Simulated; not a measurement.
# 2H-CrSeTe monolayer in a perpendicular field, part 2 of 2

What dipole does a perpendicular field induce in the 2H-CrSeTe monolayer, and does the gap follow? A positive field points along +c.

Plane-wave DFT, PBE-D3(BJ), built-in PAW.

So far. Step 2 (Relaxing the slab): The lattice constant a goes from 3.450 to 3.452 Å.

**3. Atoms held, field 0**

A sawtooth potential applies the field, turning back in the middle of the vacuum. With the dipole correction the typed value is the field outside the slab. The induced dipole is small, so the SCF threshold is tight.

The cell differs from the one that the last finished run ended in (c 37.412 → 21.287 Å).

input.yaml

```yaml
crystal:
  lattice:
    - [3.4515786359, 0.0, 0.0]
    - [-1.7257893179, 2.9891547818, 0.0]
    - [0.0, 0.0, 21.2865400539]
  atoms:
    - { symbol: Te, position: [0.3333333333, 0.6666666667, 0.4228023895] }
    - { symbol: Cr, position: [0.0, 0.0, 0.5065610026] }
    - { symbol: Se, position: [0.3333333333, 0.6666666667, 0.5771976105] }
kpoints:
  mp_grid: { grid: [18, 18, 1] }
  band_path:
    path: [[0, 0, 0], [0.5, 0, 0], [0.33333333, 0.33333333, 0], [0, 0, 0]]
    npoints: 16
hamiltonian:
  xc: pbe
  dispersion: d3bj
scf:
  occupations: { method: fermi_dirac, width: 0.02585 }
  convergence: { dr2_threshold: 1.0e-10 }
efield:
  axis: 3
  dipole_correction: true
  ramp_position: 0.97
  ramp_width: 0.06
  amplitude: 0
output:
  dos: { projected: true, e_range: [-6, 5] }
  write_potential: true
  write_density: true
  volumetric_format: npy
  elf: true
```

On the command line:

```
$ dft run input.yaml --threads 2 --pin off --max-ram 3072MiB --backend cpu --events-out ev --progress --plain --runs-dir out
```

Numbers of over 12 decimals in the logs are rounded to 6 here.

Output:

```text
[...]
Crystal: 3 atoms, lattice volume = 219.620 Å³
Basis set: ecut = 420 eV, 4271 PW (Γ)
Bands: 28, of which v1, the nominal top of the filled ones, is band 23 counted from 1 (22 counted from 0)
Symmetry: 6 space group operations
[...]
k-points: 37 of 324 (time reversal used)
[...]
SCF iter   1: F=—  HF=-15828.545793 eV  |F-HF|=—  |Δ(HF+E_count)|=         —  Δρ=2.27e-3  dr2=1.03e-2  ethr=1.77e-3  p=-0.034 e·Å  D=-2.82e-2 V/Å  ΔV_dip=0.60 eV  dr2_dipole=4.77e-4  V_vac-E_F(+/−)=5.00/4.40 eV  ⟨swp⟩=10.3  Hψ=5281  notcnv=0
efield: sawtooth ramp at fractional position 0.9700 (set: `efield.ramp_position`, or a place that a band, a saddle search or an elastic batch's reference lends), width 0.0600; the density the first Hamiltonian is built on has a dipole p = -0.034 e·Å; the dipole correction subtracts the counter field D = -2.82e-2 V/Å, which shifts the + side's vacuum level by +0.60 eV against the − side's; the planar-averaged density in the ramp window peaks in size at 2.9e-5 e/Å³
[...]
SCF iter   2: F=—  HF=-15828.548574 eV  |F-HF|=—  |Δ(HF+E_count)|=   2.78e-3  Δρ=2.84e-3  dr2=2.53e-2  ethr=2.25e-5  p=-0.041 e·Å  D=-3.38e-2 V/Å  ΔV_dip=0.72 eV  dr2_dipole=3.78e-5  V_vac-E_F(+/−)=5.17/4.45 eV  ⟨swp⟩=3.6  Hψ=2638  notcnv=0  defer=11
[...]
SCF iter  12: F=-15828.548477 eV  HF=-15828.548477 eV  |F-HF|=0.00e0  |Δ(HF+E_count)|=  2.73e-11  Δρ=1.18e-7  dr2=4.02e-11  ethr=1.00e-12  p=-0.044 e·Å  D=-3.66e-2 V/Å  ΔV_dip=0.78 eV  dr2_dipole=2.91e-13  V_vac-E_F(+/−)=5.19/4.41 eV  ⟨swp⟩=4.8  Hψ=2785  notcnv=0
[...]
SCF 1 converged in 12 iterations: F = -15828.548477 eV  dr2 = 4.02e-11
[...]
NSCF: frozen V_eff on 49 k-points
efield: sawtooth ramp at fractional position 0.9700 (kept from the solve that this one continues, or follows in the run), width 0.0600; the density the first Hamiltonian is built on has a dipole p = -0.044 e·Å; the dipole correction subtracts the counter field D = -3.66e-2 V/Å, which shifts the + side's vacuum level by +0.78 eV against the − side's; the planar-averaged density in the ramp window peaks in size at 1.4e-5 e/Å³
[...]
SCF converged after 12 iterations
Free energy (F): -15828.548477 eV
[...]
Internal energy: -15828.548468 eV  (E = F + TS)
E sigma→0 (E₀):  -15828.548472 eV
Entropy (-TS):   -0.000009 eV (-0.003 meV/atom)
Fermi energy:    0.021050 eV
Dipole field:    D = -0.036614 V/Å  (p = -0.044439 e·Å, saw-weighted, corrected)
Work function:   Φ+ = 5.1884 eV   Φ− = 4.4090 eV
Levels:          The Fermi level and band energies are counted from a zero that moves with the ramp; work functions are not
[...]
--- Band table (eV; the first three rows and the last of 37) ---
  k-point 0: bands = [... 19 lower, -1.9042, -0.9605, -0.9605, -0.1841, 2.0456, 2.0456, 2.7790, 2.7790, ... 1 higher]
  k-point 1: bands = [... 19 lower, -1.8648, -0.9974, -0.9938, -0.1917, 1.8924, 2.0256, 2.4877, 2.7172, ... 1 higher]
  k-point 2: bands = [... 19 lower, -1.8715, -1.1136, -1.0801, -0.2302, 1.5738, 1.8679, 1.9355, 2.5882, ... 1 higher]
  k-point 36: bands = [... 19 lower, -3.3347, -3.2968, -1.5694, -0.3475, 0.2083, 1.1340, 1.1391, 2.4722, ... 1 higher]
```

The job ended after 32 s (2 threads of Arm Neoverse N1, shared host; peak memory 0.73 GiB; 64 s of CPU time).

This step gave:

| Quantity | Value |
| --- | --- |
| dipole along the normal | -0.04444 e·Å |
| gap along the path | 0.3924 eV |
| smallest direct gap along the path | 0.5558 eV |
| step between the vacuum levels | 0.7794 eV |
| ionisation energy, upper face | 5.394 eV |
| electron affinity, upper face | 5.001 eV |
| ionisation energy, lower face | 4.614 eV |
| gap, the smaller of path and mesh | 0.3924 eV |

Running mean over a fixed 2.5 Å (it still follows the layers) of the planar mean; the ramp of the sawtooth is left out. Electron's electrostatic potential energy less the Fermi level against z:

z (Å), electron's electrostatic potential energy less the Fermi level (eV) and a bar from the least value:
```
      3.0       4.41 ############################
      3.5       4.41 ############################
      4.0       4.41 ############################
      4.5       4.41 ############################
      5.0       4.40 ############################
      5.5       4.39 ############################
      6.0       4.33 ############################
      6.5       4.10 ###########################
      7.0       3.15 #########################
      7.5       1.61 ####################
      8.0       0.57 ##################
      8.5      -1.06 #############
      9.0      -2.63 #########
      9.5      -4.11 #####
     10.0      -5.01 ###
     10.5      -5.93 
     11.0      -6.01 
     11.5      -5.80 #
     12.0      -4.39 ####
     12.5      -2.07 ###########
     13.0       0.00 ################
     13.5       1.89 #####################
     14.0       3.64 ##########################
     14.5       4.80 #############################
     15.0       5.10 ##############################
     15.5       5.17 ##############################
     16.0       5.18 ##############################
     16.5       5.19 ##############################
     17.0       5.19 ##############################
     17.5       5.19 ##############################
     18.0       5.19 ##############################
```

The density of states has structure finer than the step of the table below, so its rows give means over 0.25 eV, whole bins alone (the curve runs from -6 to 2.16 eV). Peaks (eV: height): -3.680: 6.04, -3.550: 7.92, -1.920: 9.25, -1.560: 15.2, -0.620: 9.45, 0.620: 12.1, 1.310: 5.80.

Density of states against energy, zero at the Fermi level of the run, which the smearing sets inside the gap; means over each step:

```csv
energy (eV),density of states (states/eV a cell)
-5.75,0.600
-5.50,0.835
-5.25,1.17
-5.00,1.86
-4.75,1.47
-4.50,3.06
-4.25,2.33
-4.00,2.35
-3.75,2.40
-3.50,3.46
-3.25,1.90
-3.00,1.78
-2.75,2.02
-2.50,2.72
-2.25,3.27
-2.00,3.73
-1.75,1.38
-1.50,6.47
-1.25,3.95
-1.00,1.09
-0.75,2.59
-0.50,4.50
-0.25,1.05
0.00,0
0.25,1.13
0.50,5.04
0.75,5.15
1.00,1.85
1.25,4.25
1.50,3.05
1.75,1.89
2.00,1.33
```

Projected DOS per atom over height of the atomic layer and energy from the Fermi level. Layers: Te Cr Se from below.

Ten even steps from '0' (0.01 states/eV) to '9' (4.22 states/eV), each cell a mean:
```
011
021
142
140
190
010
010
081
010
442
222
132
122
111
101
313
102
113
101
200
100
000
```
Columns: height of the atomic layer (Å) from 9 to 12.3 (not evenly spaced); rows upwards: energy from the Fermi level (eV) from -5.96 to 2.14.

The electronic bands at the labelled points (eV, zero at the Fermi level of the run, which the smearing sets inside the gap):

```csv
point,band 20,band 21,band 22,band 23,band 24,band 25,band 26,band 27
Γ,-1.93,-0.98,-0.98,-0.21,2.02,2.02,2.76,2.76
halfway,-1.95,-1.53,-1.25,-0.61,0.74,1.25,1.33,2.44
M,-2.32,-1.61,-1.00,-0.79,0.43,0.57,2.10,2.43
halfway,-2.78,-2.62,-1.56,-0.49,0.35,0.80,1.52,2.27
K,-3.36,-3.32,-1.59,-0.37,0.19,1.11,1.12,2.45
halfway,-2.38,-1.78,-1.30,-0.59,0.64,0.83,1.20,2.21
Γ,-1.93,-0.98,-0.98,-0.21,2.02,2.02,2.76,2.76
```

ELF in the ca plane at fractional y = 0.667, with atoms of Te and Se within 0.2 Å of it. It is the smooth field of the valence electrons, not physical close to the nuclei.

Values, 5 rows by 16 columns, each cell a mean:
```
0.00 0.00 0.00 0.02 0.14 0.32 0.25 0.10 0.24 0.18 0.04 0.00 0.00 0.00 0.00 0.00
0.00 0.00 0.01 0.13 0.46 0.49 0.44 0.17 0.53 0.53 0.24 0.02 0.00 0.00 0.00 0.00
0.00 0.00 0.06 0.50 0.74 0.25 0.42 0.35 0.62 0.76 0.70 0.16 0.01 0.00 0.00 0.00
0.00 0.00 0.08 0.57 0.73 0.15 0.34 0.36 0.50 0.70 0.75 0.20 0.01 0.00 0.00 0.00
0.00 0.00 0.02 0.28 0.66 0.48 0.50 0.27 0.68 0.73 0.46 0.07 0.00 0.00 0.00 0.00
```
Columns run along c (16.0 Å, from fractional 0.17 to 0.92 of the cell), rows up along a (3.5 Å). Atoms in or near the plane, at fractional coordinates: Te at (0.42, 0.33), Se at (0.58, 0.33).

Electrostatic potential energy in the ca plane at fractional y = 0.667, with atoms of Te and Se within 0.2 Å of it. With pseudopotentials it is smooth inside the atoms' cores, unlike the true potential.

Ten even steps from '0' (-19 eV) to '9' (5 eV), each cell a mean:
```
99999999999998877776567888999999999999999999
99999999999998888875457899999999999999999999
99999999999987666776667778899999999999999999
99999999999974000367776212689999999999999999
99999999999860596047861020179999999999999999
99999999999842999427850254059999999999999999
99999999999851899237860142069999999999999999
99999999999872142057873000379999999999999999
99999999999986323577777646799999999999999999
```
Columns run along c (16.0 Å, from fractional 0.17 to 0.92 of the cell; values clipped at the 3rd and 97th percentile), rows up along a (3.5 Å). Atoms in or near the plane, at fractional coordinates: Te at (0.42, 0.33), Se at (0.58, 0.33).

Valence density in the ca plane at fractional y = 0.667, with atoms of Te and Se within 0.2 Å of it. It is the smooth field of the valence electrons, not physical close to the nuclei.

Ten steps, logarithmic in the rise over the least value, from '0' (0 e/Å³) to '9' (35 e/Å³), each cell a mean:
```
00000000000000011111111000000000000000000000
00000000000000000001110000000000000000000000
00000000000000111111111111000000000000000000
00000000000001222111111222100000000000000000
00000000000012565311112465210000000000000000
00000000000013787411113798410000000000000000
00000000000013676411113687310000000000000000
00000000000012344211112343210000000000000000
00000000000001111111111111100000000000000000
```
Columns run along c (16.0 Å, from fractional 0.17 to 0.92 of the cell), rows up along a (3.5 Å). Atoms in or near the plane, at fractional coordinates: Te at (0.42, 0.33), Se at (0.58, 0.33).

The gap is 0.39 eV, with the valence edge 5.39 eV and the conduction edge 5.00 eV under the upper vacuum level. Spin-orbit coupling, left out in this run, matters for the bands of elements this heavy.

**4. Single point, field 0.1 V/Å**

Edit input.yaml of step 3 so:

```diff
@@ -25,5 +25,4 @@
   ramp_width: 0.06
-  amplitude: 0
+  amplitude: 0.1
 output:
-  dos: { projected: true, e_range: [-6, 5] }
   write_potential: true
@@ -31,2 +30 @@
   volumetric_format: npy
-  elf: true
```

Output:

```text
[...]
Crystal: 3 atoms, lattice volume = 219.620 Å³
Basis set: ecut = 420 eV, 4271 PW (Γ)
Bands: 28, of which v1, the nominal top of the filled ones, is band 23 counted from 1 (22 counted from 0)
Symmetry: 6 space group operations
[...]
k-points: 37 of 324 (time reversal used)
[...]
k-point 0: bands = [... 19 lower, -1.9124, -0.9708, -0.9708, -0.1867, 2.0407, 2.0407, 2.7633, 2.7633, ... 1 higher]
  k-point 1: bands = [... 19 lower, -1.8766, -1.0085, -1.0043, -0.1944, 1.8880, 2.0206, 2.4710, 2.7015, ... 1 higher]
  k-point 2: bands = [... 19 lower, -1.8793, -1.1267, -1.0909, -0.2335, 1.5700, 1.8517, 1.9298, 2.5733, ... 1 higher]
  k-point 36: bands = [... 19 lower, -3.3411, -3.3062, -1.5794, -0.3578, 0.1981, 1.1229, 1.1295, 2.4605, ... 1 higher]
[key lines of the parts left out:]
SCF converged after 15 iterations
Free energy (F): -15828.545690 eV
Fermi energy:    0.014519 eV
Dipole field:    D = -0.009312 V/Å  (p = -0.011302 e·Å, saw-weighted, corrected)
```

The job ended after 36 s (2 threads; peak memory 0.69 GiB; 71 s of CPU time).

The dipole is -0.0113 e·Å, 0.0331 e·Å from its value without field, and the gap 0.385 eV.

**5. Atoms held, field -0.1 V/Å**

Edit input.yaml of step 4 so:

```diff
@@ -25,3 +25,3 @@
   ramp_width: 0.06
-  amplitude: 0.1
+  amplitude: -0.1
 output:
```

Output:

```text
[...]
Crystal: 3 atoms, lattice volume = 219.620 Å³
Basis set: ecut = 420 eV, 4271 PW (Γ)
Bands: 28, of which v1, the nominal top of the filled ones, is band 23 counted from 1 (22 counted from 0)
Symmetry: 6 space group operations
[...]
k-points: 37 of 324 (time reversal used)
[...]
k-point 0: bands = [... 19 lower, -1.8971, -0.9512, -0.9512, -0.1826, 2.0494, 2.0494, 2.7937, 2.7937, ... 1 higher]
  k-point 1: bands = [... 19 lower, -1.8540, -0.9875, -0.9845, -0.1901, 1.8955, 2.0295, 2.5030, 2.7317, ... 1 higher]
  k-point 2: bands = [... 19 lower, -1.8649, -1.1016, -1.0705, -0.2281, 1.5764, 1.8829, 1.9401, 2.6021, ... 1 higher]
  k-point 36: bands = [... 19 lower, -3.3292, -3.2887, -1.5604, -0.3383, 0.2174, 1.1440, 1.1476, 2.4828, ... 1 higher]
[key lines of the parts left out:]
SCF converged after 16 iterations
Free energy (F): -15828.554577 eV
Fermi energy:    0.026457 eV
Dipole field:    D = -0.063900 V/Å  (p = -0.077555 e·Å, saw-weighted, corrected)
```

Elapsed: 36 s, on 2 threads; peak memory 0.68 GiB.

The dipole is -0.0776 e·Å, -0.0331 e·Å from its value without field, and the gap 0.400 eV.

**6. Response, atoms held**

This step: plane-wave DFT, PBE-D3(BJ), built-in PAW; response to a field along the normal, atoms held.

The dipoles give the slope, and the difference of two potentials shows where the field is screened.

Numbers from this step:

| Property | Result |
| --- | --- |
| equivalent conductor thickness p/(ε₀AE) | 5.810 Å |
| distance between the outer atoms | 3.287 Å |

The dipole of the cell by applied field:

```csv
applied field (V/Å),dipole of the cell (e·Å)
-0.1000,-0.0776
0.0000,-0.0444
0.1000,-0.0113
```

Local field over the applied field, running mean. From the potentials at -0.1 and 0.1 V/Å; running mean over 2.5 Å. Table of local field over applied field by z:

z (Å), local field over applied field and a bar:
```
     4.14      0.998 ##############################
     4.58      0.996 ##############################
     5.03      0.989 ##############################
     5.47      0.974 #############################
     5.91      0.941 ############################
     6.36      0.875 ##########################
     6.80      0.764 #######################
     7.24      0.619 ##################
     7.69      0.466 ##############
     8.13      0.315 #########
     8.57      0.180 #####
     9.02      0.087 ##
     9.46      0.049 #
     9.90      0.034 
    10.35      0.025 
    10.94      0.030 
    11.38      0.047 #
    11.83      0.073 #
    12.27      0.138 ###
    12.71      0.255 #######
    13.16      0.403 ############
    13.60      0.559 ################
    14.04      0.709 #####################
    14.49      0.838 #########################
    14.93      0.922 ############################
    15.37      0.966 #############################
    15.82      0.986 ##############################
    16.26      0.994 ##############################
    16.70      0.998 ##############################
    17.15      0.999 ##############################
```

Electrons, planar mean, per unit field. Table of induced electron density by z:

```csv
z (Å),induced electron density (e/Å³ per V/Å)
4.5,1.7e-5
5.0,4.8e-5
5.5,1.3e-4
6.0,3.5e-4
6.5,8.5e-4
7.0,0.00189
7.5,0.00321
8.0,0.00287
8.5,7.7e-4
9.0,6.9e-4
9.5,4.5e-4
10.0,-6.8e-4
10.5,-3.1e-4
11.0,5.1e-4
11.5,1.4e-4
12.0,-7.0e-4
12.5,-8.9e-4
13.0,-0.00264
13.5,-0.00338
14.0,-0.00198
14.5,-8.6e-4
15.0,-3.4e-4
15.5,-1.3e-4
16.0,-4.5e-5
16.5,-1.5e-5
17.0,-5.1e-6
```

The smaller of the gaps on the path and on the k-mesh, counted as 0 under 0.03 eV. The gap by applied field:

```csv
applied field (V/Å),gap (eV)
-0.1000,0.4
0.0000,0.392
0.1000,0.385
```

By hand: between -0.1 and 0.1 V/Å the dipole changes by 0.06625 e·Å, a slope of 0.3313 e·Å²/V. A perfect conductor of thickness t has p = ε₀AEt, so t = 180.95 × 0.3313 / 10.317 = 5.81 Å (e/ε₀ = 180.95 V·Å, A in Å²).

The induced dipole is that of a conductor 5.81 Å thick.

**7. Summary of results**

- gap without field: 0.392 eV
- ionisation energy, upper face: 5.39 eV
- electron affinity, upper face: 5.00 eV
- step between the vacuum levels: 0.779 eV
- equivalent conductor thickness, atoms held: 5.81 Å

What this shows: The induced dipole equals that of a perfect conductor 5.81 Å thick, while the outer atoms lie 3.29 Å apart; an out-of-plane ε follows only once a thickness t is chosen, by 1 − 1/ε = 5.81 Å / t. The two faces differ: the vacuum level above lies 0.78 eV higher than the one below. The gap stays within 0.01 eV of 0.39 eV over the fields run, up to 0.1 V/Å in size. Semilocal functionals give gaps that are too small, and excitons are not included. The main runs have no spin polarisation; a magnetic state could lie lower and would change these results. Spin-orbit coupling is left out, which matters for the bands of elements this heavy.

[Logs are printed without paths, hosts, clocks, repeated set-up lines and the standing remarks that a program may print on its own settings, such as how far it seeks lower states.]

[Hosts, paths, dates, database ids (printed as entryN), source tags and the programs' standing remarks are cut or masked in the printed files.]

[Maps of the electrostatic potential energy from the program leave out the sawtooth potential of an applied field or a dipole correction, so their vacuum need not be flat; planar profiles and work functions include it.]

[The density of states shown here was stored with 400 of the rows of the run's finer table, so its peaks can read low, often by over a quarter, or be missed, and its means over a window can be off by a tenth or more.]
